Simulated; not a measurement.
Computed results, one entry a study.

```
Simulated STM of Au(110)-(2x1)-Na surface alloy
1.0
     4.08000    0.00000    0.00000
     0.00000    5.76999    0.00000
     0.00000    0.00000   23.54999
Au Na
9 1
Direct
  0.00000 0.00000 0.36093
  0.00000 0.50000 0.36093
  0.50000 0.25000 0.42219
  0.50000 0.75000 0.42219
  0.00000 0.00000 0.48261
  0.00000 0.50000 0.49006
  0.50000 0.25565 0.55189
  0.50000 0.74435 0.55189
  0.00000 0.00000 0.60218
  0.00000 0.50000 0.62746
# method: plane-wave DFT, PBE-D3(BJ), built-in PAW; Tersoff-Hamann images (and 1 further level or step)
# program: unnamed code
# settings of one run: cutoff 420 eV, 14×10×1 k-mesh, Fermi-Dirac occupations, smearing width 0.05 eV, surface Au(110)-(2x1)-Na surface alloy, biases (-0.2, -0.7, -1.5, 0.2, 0.7, 1.5) V, heights (3, 4.5) Å, PAW set soft 2
# cost: 4 runs, 3.4 min in all on 4 threads of Intel Xeon 6975P-C (Granite Rapids), shared host (the runs of this entry)
# notes: The program’s warnings: xc potential rough in thin density. The in-plane cell was held at the value typed in, not relaxed. Spin-orbit coupling is left out, which matters for the bands of elements this heavy.
# work function: 3.03 eV
# filled states, sample bias -0.2 V, setpoint the mean density at 3 Å: corrugation 0.33 Å, highest over Au
# filled states, sample bias -0.2 V, setpoint the mean density at 4.5 Å: corrugation 0.16 Å, highest over Au
# filled states, sample bias -0.7 V, setpoint the mean density at 3 Å: corrugation 0.26 Å, highest over Au
# filled states, sample bias -0.7 V, setpoint the mean density at 4.5 Å: corrugation 0.14 Å, highest over Au
# filled states, sample bias -1.5 V, setpoint the mean density at 3 Å: corrugation 0.38 Å, highest over Au
# filled states, sample bias -1.5 V, setpoint the mean density at 4.5 Å: corrugation 0.20 Å, highest over Au
# empty states, sample bias +0.2 V, setpoint the mean density at 3 Å: corrugation 0.44 Å, highest over Au
# empty states, sample bias +0.2 V, setpoint the mean density at 4.5 Å: corrugation 0.35 Å, highest over Au
# empty states, sample bias +0.7 V, setpoint the mean density at 3 Å: corrugation 0.36 Å, highest over Au
# empty states, sample bias +0.7 V, setpoint the mean density at 4.5 Å: corrugation 0.14 Å, highest over Au
# empty states, sample bias +1.5 V, setpoint the mean density at 3 Å: corrugation 0.36 Å, highest over Au
# empty states, sample bias +1.5 V, setpoint the mean density at 4.5 Å: corrugation 0.15 Å, highest over Na
```

[Logs are printed without paths, hosts, clocks, repeated set-up lines and the standing remarks that a program may print on its own settings, such as how far it seeks lower states.]

[Hosts, paths, dates, database ids (printed as entryN), source tags and the programs' standing remarks are cut or masked in the printed files.]
